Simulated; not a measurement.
# Photoemission of amorphous ZnInGaO4, part 6 of 8

How wide do site differences make the core lines of amorphous ZnInGaO4? Spin–orbit coupling is left out of the bands throughout.

DFT, PBEsol, plane-wave PAW, scalar-relativistic; PAW set soft_1.

So far. Step 5 (Dynamics at 300 K): Beyond half the shortest lattice vector, 4.1 Å, g(r) counts periodic images.

### 7. Valence states

First the ground state, then the DOS by atom and shell, which the cross sections turn into spectra.

Input file input.yaml:

```yaml
crystal:
  lattice:
    - [8.1395259791, 0.0, 0.0]
    - [0.0, 8.1395259791, 0.0]
    - [0.0, 0.0, 8.1395259791]
  atoms:
    - { symbol: In, position: [0.8044241016, 0.2693915861, 0.7251956822] }
    - { symbol: In, position: [0.056257409, 0.6896752575, 0.188051171] }
    - { symbol: In, position: [0.6896633223, 1.017671792, 0.06942807] }
    - { symbol: In, position: [0.3977211306, 0.7892989869, 0.8711936125] }
    - { symbol: In, position: [0.2812562438, 1.0412108929, 0.1617320793] }
    - { symbol: In, position: [0.7451968955, 0.3236292805, 0.2644955774] }
    - { symbol: Ga, position: [0.4995399256, 0.4742244821, 0.6533999376] }
    - { symbol: Ga, position: [0.1778062046, 0.3683973731, 0.4221016439] }
    - { symbol: Ga, position: [0.4027936884, 0.7405219391, 0.3283661626] }
    - { symbol: Ga, position: [0.6780930813, 0.8857698361, 0.6427808858] }
    - { symbol: Ga, position: [0.1264366441, 0.5266175089, 0.7968893359] }
    - { symbol: Ga, position: [0.7444910171, 0.6084375464, -0.0353151698] }
    - { symbol: Zn, position: [0.8707267683, 0.5680164316, 0.5119757255] }
    - { symbol: Zn, position: [0.0225807162, 0.9149050454, 0.881875116] }
    - { symbol: Zn, position: [0.3708154005, 0.1897147885, 0.7984440809] }
    - { symbol: Zn, position: [0.5122450343, 1.1222460449, 0.452955607] }
    - { symbol: Zn, position: [1.0283223684, 0.2850826073, 0.0448730083] }
    - { symbol: Zn, position: [0.4084909144, 0.4111003606, 0.099192094] }
    - { symbol: O, position: [0.3199255661, 0.610124664, 0.6846752658] }
    - { symbol: O, position: [0.6744712842, 0.4381716602, 0.505701726] }
    - { symbol: O, position: [-0.099753765, 1.1167954349, 0.9165875546] }
    - { symbol: O, position: [0.3565420187, 0.2773442282, 0.5572406794] }
    - { symbol: O, position: [1.1972080872, 0.8547706037, 0.3152973238] }
    - { symbol: O, position: [0.8871412867, 0.7918342396, 0.5735577044] }
    - { symbol: O, position: [0.2465382662, 0.0115547935, 0.9039492828] }
    - { symbol: O, position: [0.6209065975, 0.51533756, 0.130145894] }
    - { symbol: O, position: [0.5681343102, 0.3341023842, 0.8212172756] }
    - { symbol: O, position: [0.7320109466, 0.0971501703, 0.5503654342] }
    - { symbol: O, position: [-0.0886458333, 0.4588083175, 0.9073906272] }
    - { symbol: O, position: [0.8499757494, 0.7974031196, 0.0583932507] }
    - { symbol: O, position: [0.4885738405, 1.1862965607, 0.2101924772] }
    - { symbol: O, position: [-0.0111344563, 0.7509472649, 0.7191012801] }
    - { symbol: O, position: [0.3062238005, 0.5319246307, 0.300656736] }
    - { symbol: O, position: [0.5109800247, 0.8669039657, 0.4819127639] }
    - { symbol: O, position: [1.1227973882, 0.2188280816, 0.2556568046] }
    - { symbol: O, position: [0.2376198969, 0.3595879332, 0.9353914368] }
    - { symbol: O, position: [0.9605557463, 0.4915785001, 1.3033090036] }
    - { symbol: O, position: [0.1689227229, 0.6940227097, 0.960994022] }
    - { symbol: O, position: [1.0342077676, 0.4042405146, 0.6106886314] }
    - { symbol: O, position: [0.6288720689, 0.6703805255, -0.2251863046] }
    - { symbol: O, position: [0.4779372754, 0.8418756933, 0.1273273554] }
    - { symbol: O, position: [0.5726525852, 0.9842833132, -0.1704459222] }
kpoints:
  mp_grid: { grid: [2, 2, 2] }
scf:
  occupations: { method: fermi_dirac, width: 0.03 }
  n_extra_bands: 29
hamiltonian:
  xc: pbesol
  pseudopotentials: { kind: paw, paw: { folder: soft_1 }, xc_functional: pbe }
output:
  forces: true
  dos:
    projected:
      site_lists:
        In: [0, 1, 2, 3, 4, 5]
        Ga: [6, 7, 8, 9, 10, 11]
        Zn: [12, 13, 14, 15, 16, 17]
        O: [18, 19, 20, 21, 22, 23, 24, 25, 26, 27, 28, 29, 30, 31, 32, 33, 34, 35, 36, 37, 38, 39, 40, 41]
    de: 0.05
    e_range: [-30, 12]
    method: { smearing: { sigma: 0.15, scheme: gaussian } }
  write_density: true
  write_potential: true
  elf: true
  volumetric_format: npy
```

On the command line:

```
dft run input.yaml --threads 8 --pin off --max-ram 23552MiB --backend cpu --events-out ev --progress --plain --runs-dir out
```

Numbers of over 12 decimals in the logs are rounded to 6 here.

Log:

```text
[...]
Crystal: 42 atoms, lattice volume = 539.259 Å³
Basis set: ecut = 420 eV, 10443 PW (Γ), exchange–correlation on 120×120×120 points (8 copies of the dense FFT grid, shifted against one another)
Bands: 215, of which v1, the nominal top of the filled ones, is band 186 counted from 1 (185 counted from 0)
Symmetry: 1 space group operations
[...]
k-points: 8
[...]
SCF iter   1: F=—  HF=-88770.690063 eV  |F-HF|=—  |Δ(HF+E_count)|=         —  Δρ=1.11e-1  dr2=8.37e1  ethr=3.10e-3  ⟨swp⟩=6.1  Hψ=6605  notcnv=0  defer=21
[...]
SCF iter  16: F=-88757.092642 eV  HF=-88757.092641 eV  |F-HF|=3.07e-8  |Δ(HF+E_count)|=   2.94e-8  Δρ=2.24e-6  dr2=3.24e-8  ethr=2.69e-11  ⟨swp⟩=8.0  Hψ=13045  notcnv=0
SCF 1 converged in 16 iterations: F = -88757.092642 eV  dr2 = 3.24e-8
[...]
SCF converged after 16 iterations
Free energy (F): -88757.092642 eV
[...]
Internal energy: -88757.092641 eV  (E = F + TS)
E sigma→0 (E₀):  -88757.092641 eV
Entropy (-TS):   -0.000000 eV (-0.000 meV/atom)
Fermi energy:    8.724140 eV
[...]
--- Forces (eV/Å), atoms counted from 1 ---
  atom   1  In    -0.00107161    -0.01671918     0.00532341
  atom   2  In     0.00635444    -0.00377042     0.01235003
  atom   3  In    -0.00481462    -0.00315923    -0.00389430
  atom   4  In     0.00423143     0.01153656    -0.00451367
  atom   5  In    -0.01376610    -0.00161710     0.00499371
  atom   6  In    -0.00180733     0.00110300     0.00114232
  atom   7  Ga    -0.01397461    -0.00620582    -0.00901440
  atom   8  Ga     0.00336004    -0.00659996     0.02110051
  atom   9  Ga    -0.00152913     0.02172661     0.00339028
  atom  10  Ga    -0.00990621     0.01127276     0.01236902
  atom  11  Ga    -0.00094553    -0.01148159    -0.00772788
  atom  12  Ga    -0.00212550     0.00016826    -0.01854932
  atom  13  Zn    -0.00119939    -0.00491621    -0.00198340
  atom  14  Zn     0.00413043     0.01867015     0.00147913
  atom  15  Zn     0.00597427    -0.00381915     0.00825369
  atom  16  Zn     0.00260216     0.00162046     0.00721195
  atom  17  Zn    -0.00531935    -0.01494562    -0.01462406
  atom  18  Zn    -0.00325403    -0.00401080    -0.00943628
  atom  19  O      0.00104993     0.00124835    -0.00235689
  atom  20  O     -0.00342411    -0.00475085    -0.01154126
  atom  21  O      0.00788301     0.00349444     0.00017889
  atom  22  O     -0.00270470    -0.00086904    -0.00967721
  atom  23  O      0.00339605    -0.00202272    -0.00926556
  atom  24  O      0.03441085    -0.00757470     0.02461044
  atom  25  O     -0.00166194     0.00611397    -0.00367469
  atom  26  O     -0.00978515    -0.00593025     0.00553052
  atom  27  O     -0.00151125    -0.01194502     0.00471400
  atom  28  O     -0.00602146    -0.00021152     0.00340888
  atom  29  O     -0.00067090     0.00024808    -0.00205462
  atom  30  O      0.00708221     0.00562738     0.00725822
  atom  31  O     -0.00096268     0.00586023     0.00123551
  atom  32  O     -0.02402989     0.01713024    -0.01881398
  atom  33  O     -0.00250040    -0.00281654    -0.00461460
  atom  34  O     -0.00717667    -0.00233787    -0.00682744
  atom  35  O      0.01170301    -0.00749669     0.00256369
  atom  36  O      0.00867631    -0.00205276     0.00056681
  atom  37  O     -0.00047535     0.00539621    -0.00268500
  atom  38  O     -0.00315208     0.01078504     0.00356345
  atom  39  O      0.00558846    -0.00167274    -0.00582882
  atom  40  O      0.00974840    -0.01028045     0.00280194
  atom  41  O      0.00773214     0.00194011     0.01712497
  atom  42  O     -0.00013184     0.01330146    -0.00407089
  max |Σ_I F_I| component: 3.71e-5 eV/Å
--- Band table (eV; the first three rows and the last of 8) ---
  k-point 0: bands = [... 182 lower, 6.7617, 7.0445, 7.1406, 7.2429, 9.2757, 10.2039, 10.8598, 11.0478, ... 25 higher]
  k-point 1: bands = [... 182 lower, 6.7786, 7.0443, 7.2264, 7.7769, 9.3379, 9.9505, 10.4875, 11.0821, ... 25 higher]
  k-point 2: bands = [... 182 lower, 6.7201, 6.8111, 7.2316, 7.8519, 9.1784, 10.1261, 10.7894, 10.9940, ... 25 higher]
  k-point 7: bands = [... 182 lower, 6.7227, 6.7544, 7.2335, 8.2735, 9.8346, 10.2600, 10.4865, 10.8654, ... 25 higher]
```

The job ended after 33 s (8 threads of Arm Neoverse V1, shared host; peak memory 4.1 GiB).

A gap read on the k-mesh alone can miss the band edges.

This step gave:

```
gap on the k-mesh                              : 0.9050 eV
zero of energy                                 : valence-band maximum
share of occupied states in no projected shell : 0.0043 of the occupied states in the window
```

The DOS has structure finer than the step of the table below, so its rows give means over 1 eV, whole bins alone (the curve runs from -24.1 to 6.43 eV). Peaks (eV: height): total -18.5: 47.7, -14.1: 154, -5.9: 51.8; O 2p -2.2: 35.1; Zn 3d -6.0: 36.8; In 5p -18.6: 2.14, -4.1: 1.34, 4.4: 3.11, 6.0: 3.74; Ga 4p -18.5: 3.03, -4.5: 1.20.

* holds the states left over by the projection beside any projected weight of its own. DOS against E, zero at the valence-band maximum; means over each step; 7 of 12 lines; values in states/eV/cell:

```csv
E (eV),total,O 2p,Zn 3d,In 5p,Ga 4p,In 5s,Ga 4s
-23,0.00265,2.4e-4,0,1.6e-5,1.4e-4,0,3.9e-5
-22,2.00,0.182,0.0180,0.0120,0.105,6.1e-4,0.0297
-21,0,0,0,0,0,0,0
-20,0.688,0.00526,0.00157,0.0326,0.0276,0.0398,0.0749
-19,22.8,0.114,0.115,1.37,1.48,0.461,0.806
-18,20.5,0.0771,0.225,0.753,1.17,0.142,0.163
-17,0.149,0.0129,0.00287,2.0e-4,0.00500,8.0e-5,0.00165
-16,1.85,0.160,0.0357,0.00236,0.0620,9.3e-4,0.0205
-15,5.41,0.106,0.00117,0.00468,0.00469,0.00248,0.00403
-14,102,1.45,0.0704,0.187,0.233,0.0648,0.0731
-13,12.7,0.177,0.0345,0.0747,0.0949,0.0176,0.0281
-12,0,0,0,0,0,0,0
-11,0,0,0,0,0,0,0
-10,0,0,0,0,0,0,0
-9,0.0195,0.0124,0.00211,1.5e-4,4.4e-4,3.2e-4,0.00300
-8,8.49,4.87,1.26,0.0901,0.182,0.317,1.32
-7,26.1,10.2,11.4,0.455,0.618,1.46,0.946
-6,47.3,11.3,31.7,0.705,0.758,0.883,0.488
-5,26.0,13.1,8.17,0.948,1.07,0.665,0.303
-4,26.2,19.2,2.70,1.21,1.06,0.325,0.165
-3,31.0,26.0,2.00,0.779,0.642,0.134,0.110
-2,32.0,28.5,1.83,0.310,0.225,0.0841,0.0406
-1,5.34,4.60,0.298,0.0711,0.0348,0.112,0.0333
0,1.55,0.772,0.0183,0.268,0.0168,0.350,0.00971
1,1.75,0.490,0.00703,0.192,0.0621,0.463,0.125
2,4.23,1.27,0.0122,0.511,0.210,1.08,0.263
3,8.65,3.06,0.0216,1.16,0.674,1.48,0.602
4,11.2,2.64,0.0240,2.42,1.01,1.32,1.28
5,13.0,2.63,0.0242,2.90,1.30,0.714,1.83
```

Simulated valence spectra by photon energy, shown to 13 eV, since a deeper line would dwarf them at some energies; the 100 % can be that line's tail at the edge; this run's widths, added to any smearing of the DOS itself: Gaussian 0.35 eV, Lorentzian 0.1 eV plus 0.08 an eV of depth. Table of intensity by binding energy, zero at the valence-band maximum; values in % of the maximum within 13 eV:

```csv
binding energy (eV),21.2 eV,40.8 eV,400 eV,1486.7 eV,5414.7 eV
-1.0,1.35,1.57,1.04,0.910,0.997
-0.5,1.98,2.20,1.25,1.09,1.37
0.0,5.75,5.90,2.11,2.26,5.83
0.5,7.59,7.80,2.60,2.47,5.57
1.0,21.6,21.8,4.99,3.26,4.25
1.5,51.9,52.1,11.1,6.33,5.91
2.0,93.2,93.3,18.2,10.3,9.25
2.5,96.2,96.2,19.7,11.6,11.5
3.0,82.7,82.7,19.3,11.9,13.1
3.5,74.6,74.8,20.5,13.4,16.1
4.0,63.0,63.6,22.7,15.1,18.8
4.5,53.4,54.9,28.9,18.9,22.6
5.0,46.8,50.0,43.7,27.1,28.0
5.5,43.4,49.9,74.7,43.6,36.3
6.0,43.5,52.3,99.8,56.8,41.7
6.5,41.2,48.6,82.2,47.8,38.7
7.0,33.1,37.5,46.9,29.6,33.2
7.5,25.0,27.8,25.2,18.2,27.3
8.0,16.6,18.7,14.8,11.9,19.2
8.5,8.27,10.1,9.20,8.12,11.2
9.0,3.88,5.77,6.95,6.79,7.90
9.5,2.33,4.50,6.53,7.01,7.51
10.0,1.62,4.26,6.99,8.04,8.31
10.5,1.22,4.60,8.17,9.92,10.1
11.0,0.958,5.52,10.3,13.0,13.1
11.5,-,7.35,14.1,18.4,18.4
12.0,-,11.0,21.3,28.7,28.5
12.5,-,19.2,36.4,50.7,50.6
```

Maxima picked by a test of local sharpness, so broad peaks and shoulders can be missing; peaks within 0.45 eV of a curve's cut are left out. Valence peaks, by row:

```csv
photon energy (eV),binding energy (eV),height (% of the maximum within 13 eV),main shell,its share (%)
21.2,2.249,100,O 2p,98.73
40.8,18.45,15.99,O 2s,74.38
40.8,13.9,79.06,In 4d,85.88
40.8,5.999,52.36,O 2p,67.17
40.8,2.249,100,O 2p,97.22
400,18.45,29.17,O 2s,66.33
400,14.05,178.2,Ga 3d,63.85
400,5.999,100,Zn 3d,92.99
400,2.349,19.81,O 2p,43.09
1487,18.45,40.3,O 2s,69.38
1487,13.95,223.4,In 4d,70.12
1487,5.999,56.98,Zn 3d,85.54
5415,18.5,69.87,O 2s,76.3
5415,13.9,210.7,In 4d,83.46
5415,5.999,41.74,Zn 3d,48.1
5415,0.1994,7.491,In 5s,60.15
```

The intensity has structure finer than the step of the table below, so its rows give means over 2 eV, whole bins alone (the curve runs from -24.1 to 1.43 eV). Peaks (eV: height): Ga K-beta valence -18.6: 71.3, -4.6: 100.0; Ga K-beta valence, E along x -18.6: 69.3, -4.6: 97.7; Ga K-beta valence, E along y -18.5: 71.8, -4.7: 99.7; Ga K-beta valence, E along z -18.6: 72.8, -4.5: 103; Ga L3-N1 -19.0: 31.9, -7.6: 99.9.

Shapes are the site's partial DOS without matrix elements, which overweights lines from ligand s bands. Intensity against emission energy less the core level's binding energy, zero at the valence-band maximum; means over each step; 7 of 10 lines; values in % of the unpolarised maximum:

```csv
emission energy less the core level's binding energy (eV),Ga K-beta valence,"Ga K-beta valence, E along x","Ga K-beta valence, E along y","Ga K-beta valence, E along z",Ga L3-N1,Zn L-alpha,O K
-22,18.6,20.5,18.1,17.2,6.16,0.296,0.309
-20,46.4,47.1,45.7,46.5,21.2,0.509,0.324
-18,62.4,60.0,63.4,63.8,22.5,0.835,0.492
-16,30.3,29.2,31.1,30.8,7.89,0.767,0.884
-14,20.9,20.6,20.9,21.3,6.92,1.09,2.28
-12,14.6,14.6,14.4,14.7,6.03,1.74,1.13
-10,16.2,16.8,16.6,15.3,14.6,4.19,2.09
-8,40.5,42.9,41.8,37.0,77.0,23.8,16.7
-6,82.7,82.5,83.4,82.1,60.0,82.3,38.0
-4,92.6,90.1,91.6,96.1,26.2,27.6,64.3
-2,46.1,44.6,45.2,48.4,10.2,10.6,75.6
0,14.7,14.3,14.6,15.1,3.71,2.52,7.11
```

Sums over each group's atoms; left-over states aren't shared out by site. Site centres, by row:

```csv
group,element,shell,occupied states,centre of occupied part (eV),centre up to the window's top (eV)
In,In,5s,5.061,-7.271,-1.689
In,In,5p,7.276,-8.941,-0.8823
In,In,4d,59.91,-13.81,-13.79
Ga,Ga,4s,4.617,-9.744,-2.102
Ga,Ga,4p,7.793,-10.3,-4.451
Ga,Ga,3d,59.94,-14.16,-14.15
Zn,Zn,4s,3.171,-8.048,-0.2678
Zn,Zn,3d,59.83,-5.84,-5.822
O,O,2s,41.88,-17.25,-15.44
O,O,2p,120.8,-4.097,-3.338
```

Valence density in the bc plane at fractional x = 0.489, with atoms of Ga and Zn and O within 0.2 Å of it. It is the smooth field of the valence electrons, not physical close to the nuclei.

Ten steps, logarithmic in the rise over the least value, from '_' (0 e/Å³) to '@' (30 e/Å³), each cell a mean:
```
__________________________________........____
..____________....______________..::--::......
::..______....::::..____________..--==--::::::
--::........::----::..________....::--::::::--
::..........::----::....______......::....::::
....____......::::::::::............______....
____________......--**##==....________________
________________..==@@@@**::__________________
________________..==%%%%++::____________..____
____................----::..________..::::::..
..::----::......____....__________..--++++==::
..==####==....____________________..==****++::
::==%%@@++::______________________..--++++==::
..--****--..____________________..::::----::..
__..::::::..__________________..::::::......__
____..::::::..________________..::::::..______
____::==++==::__________________..::....______
__..--++****--..________________....::::::..__
__..--++**++--............________::==++==::..
____::--==--::..::::::::..______..::++****--..
____............::----::..________::++**++--..
______________....::::....________..--==--::__
________________......____________....::....__
```
Columns run along b (8.1 Å), rows up along c (8.1 Å). Atoms in or near the plane, at fractional coordinates: Ga at (0.47, 0.65), Zn at (0.12, 0.45), O at (0.19, 0.21), O at (0.87, 0.48), O at (0.84, 0.13).

ELF in the bc plane at fractional x = 0.489, with atoms of Ga and Zn and O within 0.2 Å of it. It is the smooth field of the valence electrons, not physical close to the nuclei.

Values, 12 rows by 16 columns, each cell a mean:
```
0.23 0.11 0.05 0.08 0.18 0.24 0.16 0.08 0.05 0.04 0.08 0.14 0.18 0.16 0.13 0.22
0.69 0.32 0.09 0.15 0.51 0.73 0.62 0.25 0.05 0.07 0.14 0.17 0.20 0.19 0.29 0.69
0.68 0.28 0.11 0.14 0.45 0.69 0.55 0.24 0.13 0.11 0.16 0.15 0.15 0.15 0.32 0.67
0.19 0.09 0.08 0.09 0.15 0.24 0.18 0.06 0.09 0.15 0.09 0.07 0.06 0.07 0.11 0.19
0.07 0.09 0.10 0.13 0.19 0.17 0.14 0.05 0.09 0.16 0.08 0.03 0.17 0.42 0.41 0.19
0.14 0.11 0.09 0.14 0.28 0.21 0.12 0.15 0.16 0.10 0.05 0.16 0.61 0.77 0.76 0.62
0.13 0.02 0.01 0.10 0.13 0.07 0.04 0.05 0.05 0.05 0.10 0.23 0.59 0.71 0.71 0.64
0.11 0.12 0.13 0.20 0.15 0.04 0.01 0.02 0.05 0.10 0.16 0.20 0.22 0.37 0.44 0.26
0.10 0.41 0.68 0.72 0.63 0.19 0.05 0.04 0.05 0.07 0.13 0.18 0.20 0.24 0.17 0.06
0.11 0.58 0.69 0.60 0.74 0.22 0.12 0.12 0.16 0.11 0.07 0.26 0.64 0.72 0.70 0.35
0.10 0.30 0.63 0.65 0.37 0.13 0.10 0.13 0.23 0.23 0.06 0.36 0.78 0.58 0.74 0.52
0.06 0.06 0.11 0.11 0.08 0.11 0.13 0.13 0.15 0.12 0.05 0.19 0.49 0.60 0.48 0.19
```
Columns run along b (8.1 Å), rows up along c (8.1 Å). Atoms in or near the plane, at fractional coordinates: Ga at (0.47, 0.65), Zn at (0.12, 0.45), O at (0.19, 0.21), O at (0.87, 0.48), O at (0.84, 0.13).

Electrostatic potential energy in the bc plane at fractional x = 0.489, with atoms of Ga and Zn and O within 0.2 Å of it. With pseudopotentials it is smooth inside the atoms' cores, unlike the true potential.

Values in eV, 12 rows by 16 columns, each cell a mean:
```
 11  11  11  11  12  11  11  11  11  11   9   2  -7  -4   6  10
  7  10   8   7   8   3   9  12  11  11   8  -4 -19 -16   2   4
  8  10   6   4   7   1   4   4   4   8  10   5  -2   0   7   7
 12  11  10   9  10   6   3  11   9   1  10  11  10   9  10  11
 11   9   9  10  11   6   3  12  10   1  10  12  12  11  11  11
  3 -17 -20  -3  10  11   6   2   3   8  11  12   8 -15 -18   5
 -8 -31 -32 -19   8  12  12  12  11  11   9   6   2 -23 -23   2
  5 -11 -14   1  10  12  13  13  13  10   3  -2  -1   2   8  11
 11   9  -8 -12   6  12  11  12  12  11   4  -1  -1   4  10  12
 11   6 -26 -30  -4   8   3   5  10  12  11   9   1 -14  -3  11
 10  10   4   2   9  -2 -22 -14   6  12  13  12  -9 -30 -20   8
 10  10  11  12  11   5  -6  -1   9  11  11  11   7  -1   5  10
```
Columns run along b (8.1 Å; values clipped at the 3rd and 97th percentile), rows up along c (8.1 Å). Atoms in or near the plane, at fractional coordinates: Ga at (0.47, 0.65), Zn at (0.12, 0.45), O at (0.19, 0.21), O at (0.87, 0.48), O at (0.84, 0.13).

The spectra weight each projected shell by its atomic cross section (Dirac–Hartree–Slater) and angular factor, for linear light with the analyser at 10° from the polarisation. Broadening, on top of any smearing of the DOS itself: a Gaussian of 0.35 eV and a Lorentzian of 0.1 eV plus 0.08 times the binding energy (full widths), Fermi edge at 20 K. Curves are cut 10 eV under the photon energy, above any shell that the free atom's threshold puts out of reach, or at the lower edge of the window: 11.2 eV at 21.2 eV, 24.1 eV at 40.8 eV, 24.1 eV at 400 eV, 24.1 eV at 1486.7 eV and 24.1 eV at 5414.7 eV. A star in tables and legends marks shells that hold the states left over by the projection (0.4 % of the filled ones), a stand-in for orbitals that the files don't project on. Dipole terms alone, which is rough above 3 keV; no background, satellites or final-state effects.

(Continued in part 7 of 8.)

[Logs are printed without paths, hosts, clocks, repeated set-up lines and the standing remarks that a program may print on its own settings, such as how far it seeks lower states.]

[Hosts, paths, dates, database ids (printed as entryN), source tags and the programs' standing remarks are cut or masked in the printed files.]

[Maps of the electrostatic potential energy from the program leave out the sawtooth potential of an applied field or a dipole correction, so their vacuum need not be flat; work functions include it.]
